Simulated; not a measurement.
**1 ML Cr on Rh(001), 1 substrate layers: parallel and opposed starts**

Wanted: the moments of 1 ML Cr on Rh(001), 1 substrate layers and the energy of each order that was tried.

Method: PBE; plane-wave spin-polarised DFT, collinear, PAW, relaxation of atoms; PAW set soft_1.

Report form: the programs' logs are mostly left out.

### 1. Starting point

The cell holds 2 atoms: 1 Rh and 1 Cr. Its edges and angles: a = 2.684 Å, b = 2.684 Å, c = 15.809 Å, α = 90.0°, β = 90.0°, γ = 90.0°. pseudomorphic film on a typed substrate lattice, hard-sphere layer spacings, unrelaxed, 14 A of vacuum. Vacuum lies along c.

### 2. Coarse relaxation

The free atoms are relaxed at fixed cell.

File input.yaml:

```yaml
crystal:
  lattice:
    - [2.683965, 0.0, 0.0]
    - [0.0, 2.683965, 0.0]
    - [0.0, 0.0, 15.809132]
  atoms:
    - { symbol: Rh, position: [0.0, 0.0, 0.442782] }
    - { symbol: Cr, position: [0.5, 0.5, 0.557218], spin: 2.5 }
magnetization:
  spin_polarized: true
kpoints:
  mp_grid: { grid: [8, 8, 1] }
hamiltonian:
  xc: pbe
  pseudopotentials: { kind: paw, paw: { folder: soft_1 } }
scf:
  occupations: { method: fermi_dirac, width: 0.1 }
  lower_state_search: "off"
relax:
  adjacent_minimum: "off"
  f_tol: 0.05
  max_steps: 40
```

Launch:

```
$ dft run input.yaml --threads 4 --pin off --max-ram 8192MiB --backend cpu --events-out ev --progress --plain --runs-dir out
```

Run time: 8.6 s. Hardware: 4 threads of Arm Neoverse V1, shared host; peak memory 0.43 GiB.

Relaxation path:

| step | energy less that of the first step (eV) | largest force component (eV/Å) |
| --- | --- | --- |
| 1 | 0.0000 | 1.0910 |
| 2 | -0.1155 | 0.3309 |
| 3 | -0.1249 | 0.0043 |
| 4 | -0.1249 | 0.0037 |

Forces are held to the 8 operations that the run works with; a distortion that breaks them can't arise in this run.

The atoms that moved most (Å):

| atom | dx | dy | dz | length |
| --- | --- | --- | --- | --- |
| Rh1 | 0.000 | 0.000 | 0.106 | 0.106 |
| Cr2 | 0.000 | 0.000 | -0.106 | 0.106 |

Final coordinates:

```cif
data_structure
_symmetry_space_group_name_H-M 'P 1'
_symmetry_Int_Tables_number 1
_cell_length_a 2.6840
_cell_length_b 2.6840
_cell_length_c 15.8091
_cell_angle_alpha 90.000
_cell_angle_beta 90.000
_cell_angle_gamma 90.000
_cell_volume 113.88
loop_
_atom_site_label
_atom_site_type_symbol
_atom_site_fract_x
_atom_site_fract_y
_atom_site_fract_z
_atom_site_occupancy
Rh1 Rh 0.00000 0.00000 0.44949 1
Cr2 Cr 0.50000 0.50000 0.55051 1
```

The relaxation ends 62 meV an atom lower, with a largest force component of 0.0037 eV/Å.

### 3. Relaxation

Starting from the last geometry, the atoms are relaxed further.

input.yaml, the sections that differ from step 2:

```yaml
crystal:
  lattice:
    - [2.683965, 0.0, 0.0]
    - [0.0, 2.683965, 0.0]
    - [0.0, 0.0, 15.809132]
  atoms:
    - { symbol: Rh, position: [0.0, 0.0, 0.44949466] }
    - { symbol: Cr, position: [0.5, 0.5, 0.55050534], spin: 2.5 }
kpoints:
  mp_grid: { grid: [12, 12, 1] }
relax:
  adjacent_minimum: "off"
  f_tol: 0.01
  max_steps: 60
# magnetization, hamiltonian, scf: as in step 2
```

The job ended after 12 s (4 threads; peak memory 0.48 GiB; 45 s of CPU time).

Relaxation path:

| step | energy less that of the first step (eV) | largest force component (eV/Å) |
| --- | --- | --- |
| 1 | 0.0000 | 0.0900 |
| 2 | -0.0004 | 0.0267 |
| 3 | -0.0005 | 0.0000 |

The run keeps the 8 symmetry operations that it works with, so distortions that break them were not tested.

The relaxed structure:

```cif
data_structure
_symmetry_space_group_name_H-M 'P 1'
_symmetry_Int_Tables_number 1
_cell_length_a 2.6840
_cell_length_b 2.6840
_cell_length_c 15.8091
_cell_angle_alpha 90.000
_cell_angle_beta 90.000
_cell_angle_gamma 90.000
_cell_volume 113.88
loop_
_atom_site_label
_atom_site_type_symbol
_atom_site_fract_x
_atom_site_fract_y
_atom_site_fract_z
_atom_site_occupancy
Rh1 Rh 0.00000 0.00000 0.44916 1
Cr2 Cr 0.50000 0.50000 0.55084 1
```

The relaxation ends 0.2 meV an atom lower, with a largest force component of 2.5e-5 eV/Å.

### 4. Order 1, typed as ferro +

The density is converged from the given moments; the state reached depends on that start.

All moments start parallel, the simplest order.

input.yaml, the sections that differ from step 3:

```yaml
crystal:
  lattice:
    - [2.683965, 0.0, 0.0]
    - [0.0, 2.683965, 0.0]
    - [0.0, 0.0, 15.809132]
  atoms:
    - { symbol: Rh, position: [0.0, 0.0, 0.44916217] }
    - { symbol: Cr, position: [0.5, 0.5, 0.55083783], spin: 2.5 }
checkpoint:
  write: ground.run
  compress: false
  write_wavefunctions: false
  write_every: 100000
# magnetization, kpoints, hamiltonian, scf: as in step 3
# relax: removed
```

Elapsed: 6.9 s, on 4 threads; peak memory 0.45 GiB; 26 s of CPU time.

Site moment by atom:

| atom | site moment (μB) |
| --- | --- |
| Rh1 | 0.07 |
| Cr2 | 2.72 |

The run ends ferromagnetic, with moments up to 2.72 μB.

### 5. Start 2: antiferro q=(1/2,1/2,0) +−

Wavevectors q are in fractions of the reciprocal vectors of the first cell as typed.

Now an order with opposed moments, at the same cutoff and smearing.

The cell is doubled to 4 atoms to hold this order.

input.yaml, the sections that differ from step 4:

```yaml
crystal:
  lattice:
    - [5.36793, 0.0, 0.0]
    - [2.683965, 2.683965, 0.0]
    - [0.0, 0.0, 15.809132]
  atoms:
    - { symbol: Rh, position: [0.0, 0.0, 0.44916217] }
    - { symbol: Rh, position: [0.5, 0.0, 0.44916217] }
    - { symbol: Cr, position: [0.0, 0.5, 0.55083783], spin: 2.5 }
    - { symbol: Cr, position: [0.5, 0.5, 0.55083783], spin: -2.5 }
kpoints:
  mp_grid: { grid: [6, 12, 1] }
# magnetization, hamiltonian, scf, checkpoint: as in step 4
```

Run time: 5.2 s. Hardware: 4 threads; peak memory 0.59 GiB; 19 s of CPU time.

Site moment by atom:

| atom | site moment (μB) |
| --- | --- |
| Rh1 | 0.00 |
| Rh2 | 0.00 |
| Cr3 | 2.43 |
| Cr4 | -2.43 |

The run ends antiferromagnetic, with moments up to 2.43 μB, 56.4 meV an atom below the first run in free energy.

### 6. Start 3: antiferro q=(0,1/2,0) +−

A self-consistent run from these starting moments shows which magnetic state they lead to.

This order needs a doubled cell of 4 atoms.

This run holds the same structure in another cell (a 5.368 → 2.684 Å, b 3.796 → 5.368 Å, γ 45.0 → 90.0°).

input.yaml, the sections that differ from step 5:

```yaml
crystal:
  lattice:
    - [2.683965, 0.0, 0.0]
    - [0.0, 5.36793, 0.0]
    - [0.0, 0.0, 15.809132]
  atoms:
    - { symbol: Rh, position: [0.0, 0.0, 0.44916217] }
    - { symbol: Rh, position: [0.0, 0.5, 0.44916217] }
    - { symbol: Cr, position: [0.5, 0.25, 0.55083783], spin: 2.5 }
    - { symbol: Cr, position: [0.5, 0.75, 0.55083783], spin: -2.5 }
kpoints:
  mp_grid: { grid: [12, 6, 1] }
# magnetization, hamiltonian, scf, checkpoint: as in step 5
```

Wall time 7.3 s (4 threads); peak memory 0.66 GiB; 28 s of CPU time.

Site moment by atom:

| atom | site moment (μB) |
| --- | --- |
| Rh1 | 0.00 |
| Rh2 | 0.00 |
| Cr3 | 2.58 |
| Cr4 | -2.58 |

The run ends antiferromagnetic, with moments up to 2.58 μB, 77.6 meV an atom below the first run in free energy.

### 7. Energies of the orders

Lowest of the starts tried; no proof of the ground state. Ranking, by row:

| typed order | final state | order kept | energy over the lowest (meV an atom) | energy (meV a magnetic atom) | largest moment (μB) | net moment (μB a cell) | atoms |
| --- | --- | --- | --- | --- | --- | --- | --- |
| antiferro q=(0,1/2,0) +- | antiferromagnetic | yes | 0 | 0 | 2.577 | 0 | 4 |
| antiferro q=(1/2,1/2,0) +- | antiferromagnetic | yes | 21.24 | 42.48 | 2.432 | 0 | 4 |
| ferro + | ferromagnetic | yes | 77.6 | 155.2 | 2.717 | 3.469 | 2 |

### 8. Do the couplings give these energies?

Couplings from a run on the lowest state (constrained moments), for some of the shells:

| pair | distance (Å) | mean J (meV) | range within the shell (meV) |
| --- | --- | --- | --- |
| Cr–Cr | 2.68 | -14.7 | 15 |
| Cr–Cr | 3.80 | -12.6 | 0 |
| Cr–Cr | 5.37 | 1.89 | 2.2 |

With E = −Σ J e·e over ordered pairs, summed pair by pair out to 6.00 Å, the orders cost (meV a magnetic atom):

| typed order | self-consistent | from the couplings |
| --- | --- | --- |
| antiferro q=(0,1/2,0) +- | 0.0 | 0.0 |
| antiferro q=(1/2,1/2,0) +- | 42.5 | 9.9 |
| ferro + | 155.2 | 140.0 |

### 9. Outcome

```yaml
lowest_state_found: antiferromagnetic (typed antiferro q=(0,1/2,0) +−)
largest_site_moment_in_that_state: 2.58 μB
net_moment_a_cell_in_that_state: 0 μB
next_state: antiferromagnetic, 42.5 meV a magnetic atom higher
```

What this shows: Of the runs that finished, the antiferromagnetic state from the start «antiferro q=(0,1/2,0) +−» lies lowest, with moments up to 2.58 μB, 42 meV a magnetic atom below the next, another antiferromagnetic state. A coupling run on the lowest state with moments reads a negative rotation (-87 meV a cell at q = (0.45, 0.00, 0.00) of its cell, a point of a coarse mesh), so another order, collinear or not, may lie lower; for orders in the ranking the self-consistent energies outweigh this reading. The couplings rank the orders as the self-consistent runs do; the largest miss is 32.6 meV, on an order at 42.5 meV.

Caveats: Only free energies at a smearing of 0.1 eV are compared; with states at the Fermi level the differences shift at zero width. Only the starts of this study were tried; further patterns, canted and longer-period orders are not in the ranking. The program's own search for lower states was off in the run that this rests on.

[Logs and program files are shortened in this print: banners, set-up blocks, solver, clock and traceback lines can be left out without a mark of their own.]

[Logs are printed without paths, hosts, clocks, repeated set-up lines and the standing remarks that a program may print on its own settings, such as how far it seeks lower states.]

[Hosts, paths, dates, database ids (printed as entryN), source tags and the programs' standing remarks are cut or masked in the printed files.]

[Where a cell is said to come from a database of computed structures, the database is the Materials Project.]
